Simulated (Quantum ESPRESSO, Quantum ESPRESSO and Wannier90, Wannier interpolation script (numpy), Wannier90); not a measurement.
# 2H ReF2 monolayer: spin Hall conductivity from Wannier functions

Aim: the intrinsic spin Hall conductivity of 2H ReF2 monolayer and its change with filling.

Main program and level: Quantum ESPRESSO and Wannier90; PBE, plane waves, spinors with spin–orbit coupling; Wannier interpolation.

## (1) The structure

The cell holds 3 atoms: 1 Re and 2 F. Cell: a = 2.650 Å, b = 2.650 Å, c = 15.690 Å, α = 90.0°, β = 90.0°, γ = 120.0°. own sheet built from covalent radii, 13 A of vacuum; start for a relaxation. Vacuum lies along c.

 

## (2) Coarse relaxation

The built sheet is only a guess, so atoms and in-plane cell are relaxed first, cheaply: no spin–orbit coupling and a coarse mesh. The height of the cell is held.

File relax.in:

```
&control
  calculation = 'vc-relax', prefix = 'w', outdir = './tmp', pseudo_dir = './pseudo', forc_conv_thr = 2e-03, etot_conv_thr = 1e-5, nstep = 45
/
&system
  ibrav = 0, nat = 3, ntyp = 2
  ecutwfc = 76
  occupations = 'smearing', smearing = 'fd', degauss = 0.003675
  nspin = 2
  starting_magnetization(1) = 0.200
/
&electrons
  conv_thr = 1e-09, mixing_beta = 0.4, electron_maxstep = 100
/
&ions
/
&cell
  cell_dofree = '2Dxy', press_conv_thr = 2.0
/
CELL_PARAMETERS angstrom
 2.6499200000 0.0000000000 0.0000000000
 -1.3249600000 2.2948980000 0.0000000000
 0.0000000000 0.0000000000 15.6900000000
ATOMIC_SPECIES
 Re 1.0 Re.upf
 F 1.0 F.upf
ATOMIC_POSITIONS crystal
 Re 0.0000000000 0.0000000000 0.5000000000
 F 0.3333333300 0.6666666700 0.5858502300
 F 0.3333333300 0.6666666700 0.4141497700
K_POINTS automatic
 7 7 1 0 0 0
```

Run with:

```bash
OMP_NUM_THREADS=1 mpirun -n 4 pw.x -nk 4 -in relax.in > relax.out
```

The program printed:

```text
[excerpt: banner, timings and solver notes left out]
Program PWSCF v.7.5 starts
     bravais-lattice index     =            0
     lattice parameter (alat)  =       5.0076  a.u.
     unit-cell volume          =     643.8960 (a.u.)^3
     number of atoms/cell      =            3
     number of atomic types    =            2
     number of electrons       =        29.00
     number of Kohn-Sham states=           19
[...]
Called by *egterg:
     Called by h_psi:
                                        0.00s GPU  (    1662 calls)
     General routines
     Parallel routines
=------------------------------------------------------------------------------=
   JOB DONE.
=------------------------------------------------------------------------------=
=------------------------------------------------------------------------------=
   JOB DONE.
=------------------------------------------------------------------------------=
[key lines of the parts left out:]
!    total energy              =    -272.00826350 Ry
total magnetization       =    -0.00 Bohr mag/cell
the Fermi energy is    -0.0760 ev
convergence has been achieved in  13 iterations
```

The job ended after 2.1 min (4 MPI ranks of Arm Neoverse V1, shared host; 8.6 min of CPU time).

Over 9 geometries the lattice constant goes from 2.650 to 2.656 Å and the thickness between the outer atoms from 2.69 to 3.43 Å; the total force ends at 0 eV/Å.

## (3) Relaxation

A finer mesh and a tighter force limit carry the relaxation on; a new start also renews the basis for the changed cell.

File relax.in:

```
&control
  calculation = 'vc-relax', prefix = 'w', outdir = './tmp', pseudo_dir = './pseudo', forc_conv_thr = 4e-04, etot_conv_thr = 1e-5, nstep = 45
/
&system
  ibrav = 0, nat = 3, ntyp = 2
  ecutwfc = 76
  occupations = 'smearing', smearing = 'fd', degauss = 0.003675
  nspin = 2
  starting_magnetization(1) = 0.200
/
&electrons
  conv_thr = 1e-09, mixing_beta = 0.4, electron_maxstep = 100
/
&ions
/
&cell
  cell_dofree = '2Dxy', press_conv_thr = 0.5
/
CELL_PARAMETERS angstrom
 2.6562341258 0.0000000000 0.0000000000
 -1.3281170629 2.3003662314 0.0000000000
 0.0000000000 0.0000000000 15.6900000000
ATOMIC_SPECIES
 Re 1.0 Re.upf
 F 1.0 F.upf
ATOMIC_POSITIONS crystal
 Re -0.0000000000 -0.0000000000 0.5000000000
 F 0.3333333333 0.6666666667 0.6093624582
 F 0.3333333333 0.6666666667 0.3906375418
K_POINTS automatic
 10 10 1 0 0 0
```

The program printed:

```text
[excerpt: banner, timings and solver notes left out]
[banner, memory and clock lines left out]
     bravais-lattice index     =            0
     lattice parameter (alat)  =       5.0196  a.u.
     unit-cell volume          =     646.9681 (a.u.)^3
     number of atoms/cell      =            3
     number of atomic types    =            2
     number of electrons       =        29.00
[...]
0.00000033  -0.00000000  -0.00000000            0.05       -0.00       -0.00
  -0.00000000   0.00000033  -0.00000000           -0.00        0.05       -0.00
   0.00000000   0.00000000  -0.00001336            0.00        0.00       -1.97
     XML data file, charge density, pseudopotentials, collected wavefunctions
                                        0.00s GPU  (    1318 calls)
                                        0.00s GPU  (    1318 calls)
[key lines of the parts left out:]
!    total energy              =    -272.00399131 Ry
total magnetization       =    -0.00 Bohr mag/cell
the Fermi energy is    -0.0338 ev
convergence has been achieved in  12 iterations
```

Wall time 97 s (4 MPI ranks).

Over 5 geometries the lattice constant goes from 2.656 to 2.662 Å and the thickness between the outer atoms from 3.43 to 3.42 Å; the total force ends at 0.0022 eV/Å.

## (4) The state with spin–orbit coupling

Anomalous and spin Hall currents need spin–orbit coupling here, so the states are spinors from the start. The run fixes the density and the energy scale for the windows of the Wannier step. With the coupling on, the direction of the moments lowers the symmetry and decides which components may be finite.

Starting order: parallel moments, majority spin along (0.00, 0.00, 1.00).

File scf.in:

```
&control
  calculation = 'scf', prefix = 'w', outdir = './tmp', pseudo_dir = './pseudo'
/
&system
  ibrav = 0, nat = 3, ntyp = 2
  ecutwfc = 71
  occupations = 'smearing', smearing = 'fd', degauss = 0.003675
  nbnd = 39
  noncolin = .true., lspinorb = .true.
  starting_magnetization(1) = 0.200, angle1(1) = 0.0000, angle2(1) = 0.0000
/
&electrons
  conv_thr = 1e-09, mixing_beta = 0.4, mixing_mode = 'plain', electron_maxstep = 100
/
CELL_PARAMETERS angstrom
 2.66164224 0.00000000 0.00000000
 -1.33082112 2.30504979 0.00000000
 0.00000000 0.00000000 15.69000000
ATOMIC_SPECIES
 Re 1.0 Re.upf
 F 1.0 F.upf
ATOMIC_POSITIONS crystal
 Re -0.00000000 -0.00000000 0.50000000
 F 0.33333333 0.66666667 0.60897516
 F 0.33333333 0.66666667 0.39102484
K_POINTS automatic
 9 9 1 0 0 0
```

Run with:

```bash
OMP_NUM_THREADS=1 mpirun -n 4 pw.x -nk 4 -in scf.in > scf.out
```

The program printed:

```text
[excerpt: banner, timings and solver notes left out]
[banner, memory and clock lines left out]
     bravais-lattice index     =            0
     lattice parameter (alat)  =       5.0298  a.u.
     unit-cell volume          =     649.6053 (a.u.)^3
     number of atoms/cell      =            3
     number of atomic types    =            2
     number of electrons       =        29.00
     number of Kohn-Sham states=           39
     kinetic-energy cutoff     =      71.0000  Ry
     charge density cutoff     =     284.0000  Ry
     scf convergence threshold =      1.0E-09
     mixing beta               =       0.4000
     number of iterations used =            8  plain     mixing
     Exchange-correlation= PBE
                           (   1   4   3   4   0   0   0)
     Noncollinear calculation with spin-orbit
     celldm(1)=   5.029775  celldm(2)=   0.000000  celldm(3)=   0.000000
     celldm(4)=   0.000000  celldm(5)=   0.000000  celldm(6)=   0.000000
     crystal axes: (cart. coord. in units of alat)
               a(1) = (   1.000000   0.000000   0.000000 )
               a(2) = (  -0.500000   0.866025   0.000000 )
               a(3) = (   0.000000   0.000000   5.894857 )
     reciprocal axes: (cart. coord. in units 2 pi/alat)
               b(1) = (  1.000000  0.577350 -0.000000 )
               b(2) = (  0.000000  1.154701  0.000000 )
               b(3) = (  0.000000 -0.000000  0.169639 )
     PseudoPot. # 1 for Re read from file:
     ./pseudo/Re.upf
     Pseudo is Norm-conserving + core correction, Zval = 15.0
     Generated using ONCVPSP code by D. R. Hamann
     PseudoPot. # 2 for F  read from file:
     ./pseudo/F.upf
     Pseudo is Norm-conserving + core correction, Zval =  7.0
     Generated using ONCVPSP code by D. R. Hamann
     atomic species   valence    mass     pseudopotential
     Re               15.00     1.00000     Re( 1.00)
     F                 7.00     1.00000     F ( 1.00)
     12 Sym. Ops. (no inversion) found
   Cartesian axes
     site n.     atom                  positions (alat units)
         1        Re     tau(   1) = (   0.0000000   0.0000000   2.9474284  )
         2        F      tau(   2) = (  -0.0000000   0.5773503   3.5898214  )
         3        F      tau(   3) = (  -0.0000000   0.5773503   2.3050355  )
     number of k points=    19  Fermi-Dirac smearing, width (Ry)=  0.0037
                       cart. coord. in units 2pi/alat
        k(    1) = (   0.0000000   0.0000000   0.0000000), wk =   0.0123457
[... cut ...]
    -3.8935  -3.7869  -1.8214  -1.7018   0.0892   0.1124   1.2247   1.2864
     1.6773   1.7327   3.1878   3.2920   8.8470   8.8478   9.0099
          k =-0.1111 0.4491 0.0000 (  6566 PWs)   bands (ev):
   -80.8579 -80.8547 -50.8644 -50.8612 -40.2651 -40.2624 -39.7227 -39.7169
   -23.6688 -23.6652 -23.6230 -23.6053  -7.4609  -7.4557  -7.0185  -7.0173
    -6.5105  -6.4466  -5.9685  -5.9417  -5.0448  -5.0285  -4.6864  -4.6101
    -3.8496  -3.7815  -0.3931  -0.3156   0.1284   0.2460   1.1652   1.2685
     2.3943   2.4838   5.3218   5.4505  10.8009  10.8057  10.9797
          k =-0.1111 0.5774 0.0000 (  6574 PWs)   bands (ev):
   -80.8448 -80.8416 -50.8950 -50.8913 -40.3429 -40.3384 -39.7571 -39.7519
   -23.6148 -23.6136 -23.5387 -23.5136  -7.6686  -7.6560  -7.3062  -7.3025
    -6.5695  -6.4943  -5.9909  -5.9529  -5.2073  -5.1837  -4.7593  -4.6848
    -3.8065  -3.7551  -0.4211  -0.3108   0.9440   1.2022   1.6395   1.7982
     2.1167   2.3515   7.2021   7.3076  10.2876  10.3038  13.3014
          k =-0.2222 0.3849 0.0000 (  6547 PWs)   bands (ev):
   -80.8603 -80.8571 -50.8580 -50.8538 -40.1896 -40.1868 -39.7892 -39.7794
   -23.6819 -23.6728 -23.6390 -23.6184  -6.8860  -6.8330  -6.6734  -6.6136
    -6.5586  -6.4543  -6.3250  -6.2771  -5.0877  -5.0675  -4.9279  -4.8870
    -3.3437  -3.2172  -1.6385  -1.4495  -0.1195   0.0250   0.9183   1.1606
     2.2824   2.3353   5.7091   5.8356  10.4939  10.4981  10.6783
          k =-0.2222 0.5132 0.0000 (  6583 PWs)   bands (ev):
   -80.8402 -80.8371 -50.9037 -50.8981 -40.2472 -40.2379 -39.9150 -39.9072
   -23.5948 -23.5931 -23.5156 -23.4748  -7.0961  -7.0539  -7.0103  -6.9543
    -6.3868  -6.2861  -6.2183  -6.2161  -5.4888  -5.4234  -5.3221  -5.3208
    -3.0372  -2.9733  -0.4910  -0.4000  -0.0551   0.0048   0.8005   1.1441
     1.8937   1.8947   8.7088   8.7733  10.3694  10.4569  12.7929
          k =-0.3333 0.5774 0.0000 (  6561 PWs)   bands (ev):
   -80.8332 -80.8301 -50.9187 -50.9122 -40.1602 -40.1300 -40.0830 -40.0733
   -23.5664 -23.5630 -23.4721 -23.4227  -7.0860  -7.0362  -6.5706  -6.5311
    -6.3557  -6.2899  -6.2593  -6.0861  -6.0404  -5.9228  -5.6101  -5.5730
    -2.3291  -2.1937  -0.6507  -0.5521  -0.1857  -0.0469   0.5024   1.1269
     1.3332   1.5040   8.8316   8.8346  11.6426  12.3312  13.0206
     the Fermi energy is     0.0773 ev
!    total energy              =    -272.32282358 Ry
     estimated scf accuracy    <          7.2E-10 Ry
     smearing contrib. (-TS)   =      -0.00244774 Ry
     internal energy E=F+TS    =    -272.32037585 Ry
     The total energy is F=E-TS. E is the sum of the following terms:
     one-electron contribution =   -1297.65191335 Ry
     hartree contribution      =     651.78663591 Ry
     xc contribution           =     -56.63722620 Ry
     ewald contribution        =     430.18212779 Ry
     total magnetization       =    -0.00    -0.00     0.01 Bohr mag/cell
     absolute magnetization    =     0.01 Bohr mag/cell
     convergence has been achieved in  18 iterations
     XML data file, charge density, pseudopotentials, collected wavefunctions
                                        0.00s GPU  (     399 calls)
                                        0.00s GPU  (     399 calls)
```

Run time: 1.7 min. Hardware: 4 MPI ranks.

This step gave:

```yaml
fermi_energy: 0.0773 eV
magnetization: 0, 0, 0.01 μB
absolute_magnetization: 0.01 μB
```

Spin moment in the sphere by atom:

```tsv
atom	x (μB)	y (μB)	z (μB)	size
Re1	0.0000	0.0000	0.0047	0.0047
F2	0.0000	0.0000	0.0010	0.0010
F3	0.0000	0.0000	0.0010	0.0010
```

The moments are lost.

## (5) States along a path

A path that lies mostly off the mesh serves as the test of the interpolation.

File bands.in:

```
&control
  calculation = 'bands', prefix = 'w', outdir = './tmp', pseudo_dir = './pseudo', verbosity = 'low'
/
&system
  ibrav = 0, nat = 3, ntyp = 2
  ecutwfc = 71
  occupations = 'smearing', smearing = 'fd', degauss = 0.003675
  nbnd = 39
  noncolin = .true., lspinorb = .true.
  starting_magnetization(1) = 0.200, angle1(1) = 0.0000, angle2(1) = 0.0000
/
&electrons
  conv_thr = 1e-09, mixing_beta = 0.4, mixing_mode = 'plain', electron_maxstep = 100, diago_full_acc = .true.
/
CELL_PARAMETERS angstrom
 2.66164224 0.00000000 0.00000000
 -1.33082112 2.30504979 0.00000000
 0.00000000 0.00000000 15.69000000
ATOMIC_SPECIES
 Re 1.0 Re.upf
 F 1.0 F.upf
ATOMIC_POSITIONS crystal
 Re -0.00000000 -0.00000000 0.50000000
 F 0.33333333 0.66666667 0.60897516
 F 0.33333333 0.66666667 0.39102484
K_POINTS crystal_b
4
 0.00000000 0.00000000 0.00000000 10
 0.50000000 -0.00000000 0.00000000 10
 0.33333333 0.33333333 0.00000000 10
 0.00000000 0.00000000 0.00000000 10
```

Run with:

```bash
OMP_NUM_THREADS=1 mpirun -n 4 pw.x -nk 4 -in bands.in > bands.out
```

The program printed:

```text
[excerpt: banner, timings and solver notes left out]
[banner, memory and clock lines left out]
     bravais-lattice index     =            0
     lattice parameter (alat)  =       5.0298  a.u.
     unit-cell volume          =     649.6053 (a.u.)^3
     number of atoms/cell      =            3
     number of atomic types    =            2
     number of electrons       =        29.00
     number of Kohn-Sham states=           39
     kinetic-energy cutoff     =      71.0000  Ry
     charge density cutoff     =     284.0000  Ry
     Exchange-correlation= PBE
[...]
1.6195   1.6330   1.7842   1.7872   6.2583   6.2591   6.6194
          k = 0.0000 0.0000 0.0000 (  6595 PWs)   bands (ev):
   -80.9660 -80.9629 -50.6184 -50.6180 -39.9031 -39.9015 -39.0572 -39.0533
   -24.3603 -24.3585 -24.0443 -24.0425  -9.0243  -9.0217  -5.7129  -5.7105
    -4.4917  -4.4891  -4.4185  -4.4164  -4.2983  -4.2964  -4.0303  -4.0289
    -3.9857  -3.9841  -1.7767  -1.7735  -1.1462  -1.1426   0.9829   0.9834
     1.6186   1.6207   1.8488   1.8550   6.0586   6.0598   6.5292
     XML data file, pseudopotentials, collected wavefunctions
                                        0.00s GPU  (     482 calls)
                                        0.00s GPU  (     482 calls)
```

Run time: 79 s. Hardware: 4 MPI ranks.

## (6) States on the Wannier mesh

This interface needs every point of a uniform mesh, without symmetry, and many empty states for the outer window.

File nscf.in:

```
&control
  calculation = 'nscf', prefix = 'w', outdir = './tmp', pseudo_dir = './pseudo', verbosity = 'low'
/
&system
  ibrav = 0, nat = 3, ntyp = 2
  ecutwfc = 71
  occupations = 'smearing', smearing = 'fd', degauss = 0.003675
  nbnd = 102
  noncolin = .true., lspinorb = .true.
  starting_magnetization(1) = 0.200, angle1(1) = 0.0000, angle2(1) = 0.0000
  nosym = .true., noinv = .true.
/
&electrons
  conv_thr = 1e-09, mixing_beta = 0.4, mixing_mode = 'plain', electron_maxstep = 100, diago_full_acc = .true.
/
CELL_PARAMETERS angstrom
 2.66164224 0.00000000 0.00000000
 -1.33082112 2.30504979 0.00000000
 0.00000000 0.00000000 15.69000000
ATOMIC_SPECIES
 Re 1.0 Re.upf
 F 1.0 F.upf
ATOMIC_POSITIONS crystal
 Re -0.00000000 -0.00000000 0.50000000
 F 0.33333333 0.66666667 0.60897516
 F 0.33333333 0.66666667 0.39102484
K_POINTS crystal
36
 0.0000000000 0.0000000000 0.0000000000 0.02777778
 0.0000000000 0.1666666667 0.0000000000 0.02777778
 0.0000000000 0.3333333333 0.0000000000 0.02777778
 ... (the rest of the uniform mesh)
```

Run with:

```bash
OMP_NUM_THREADS=1 mpirun -n 4 pw.x -nk 4 -in nscf.in > nscf.out
```

The program printed:

```text
[excerpt: banner, timings and solver notes left out]
[banner, memory and clock lines left out]
     bravais-lattice index     =            0
     lattice parameter (alat)  =       5.0298  a.u.
     unit-cell volume          =     649.6053 (a.u.)^3
     number of atoms/cell      =            3
     number of atomic types    =            2
     number of electrons       =        29.00
     number of Kohn-Sham states=          102
     kinetic-energy cutoff     =      71.0000  Ry
     charge density cutoff     =     284.0000  Ry
[...]
22.4759  22.5502  22.7193  22.7612  23.0527  23.0548  23.3572  23.3599
    23.8286  23.8413  23.8866  23.8944  24.0810  24.0839  25.4052  25.4543
    25.4950  25.5793  25.8236  25.8276  27.2585  27.2708  27.3484  27.4392
    28.0514  28.0554  28.4660  28.5171  29.7667  29.7777  29.9509  29.9598
    30.9524  31.1209  31.2931  31.3215  31.9245  31.9512
     the Fermi energy is     0.0784 ev
     (compare with:     0.0773 eV, computed in scf)
     XML data file, pseudopotentials, collected wavefunctions
                                        0.00s GPU  (     554 calls)
                                        0.00s GPU  (     554 calls)
```

The job ended after 4.8 min (4 MPI ranks).

## (7) The interface to Wannier90

Overlaps between neighbouring points give spreads and the position operator; the spin matrices serve the spin current.

File pw2wan.in:

```
&inputpp
  outdir = './tmp', prefix = 'w', seedname = 'w'
  write_mmn = .true., write_amn = .true., write_spn = .true., spn_formatted = .true.
/
```

Run with:

```bash
OMP_NUM_THREADS=1 mpirun -n 4 pw2wannier90.x -in pw2wan.in > pw2wannier90.out
```

The program printed:

```text
[excerpt: banner, timings and solver notes left out]
[banner, memory and clock lines left out]
     Reading nscf_save data
     ./tmp/w.save/
     IMPORTANT: XC functional enforced from input :
     Exchange-correlation= PBE
                           (   1   4   3   4   0   0   0)
     Any further DFT definition will be discarded
     Please, verify this is what you really want
     Reading collected, re-writing distributed wavefunctions
      Spin CASE ( non-collinear )
  Wannier mode is: standalone
  -----------------
  *** Reading nnkp
  -----------------
[...]
0.000000    0.000000    2.947428  2  1  1    1.000000
[... cut ...]
  *** Compute  A projections
  Number of local k points =       36
  AMN calculated
  ---------------
  *** Compute  M
  ---------------
  Number of local k points =       36
  MMN calculated
  ------------------
  *** Compute  Spin
  ------------------
  Number of local k points =       36
  SPIN calculated
  *** Orbital terms are not computed
  *** SHC terms are not computed
  ----------------
  *** Write bands
  ----------------
  *** Plot info is not printed
  *** Parity info is not printed
  ------------
  *** Stop pp
  ------------
     Internal routines:
     Internal routines:
```

Elapsed: 44 s, on 4 MPI ranks.

(Part 1 of 3 ends here.)

[Logs and program files are shortened in this print: banners, set-up blocks, solver, clock and traceback lines can be left out without a mark of their own.]

[Logs are printed without paths, hosts, clocks, repeated set-up lines and the standing remarks that a program may print on its own settings, such as how far it seeks lower states.]

[Hosts, paths, dates, database ids (printed as entryN), source tags and the programs' standing remarks are cut or masked in the printed files.]

[Where a cell is said to come from a database of computed structures, the database is the Materials Project.]

[Lattice constants of own cells that a recipe calls measured were typed without a cited source.]
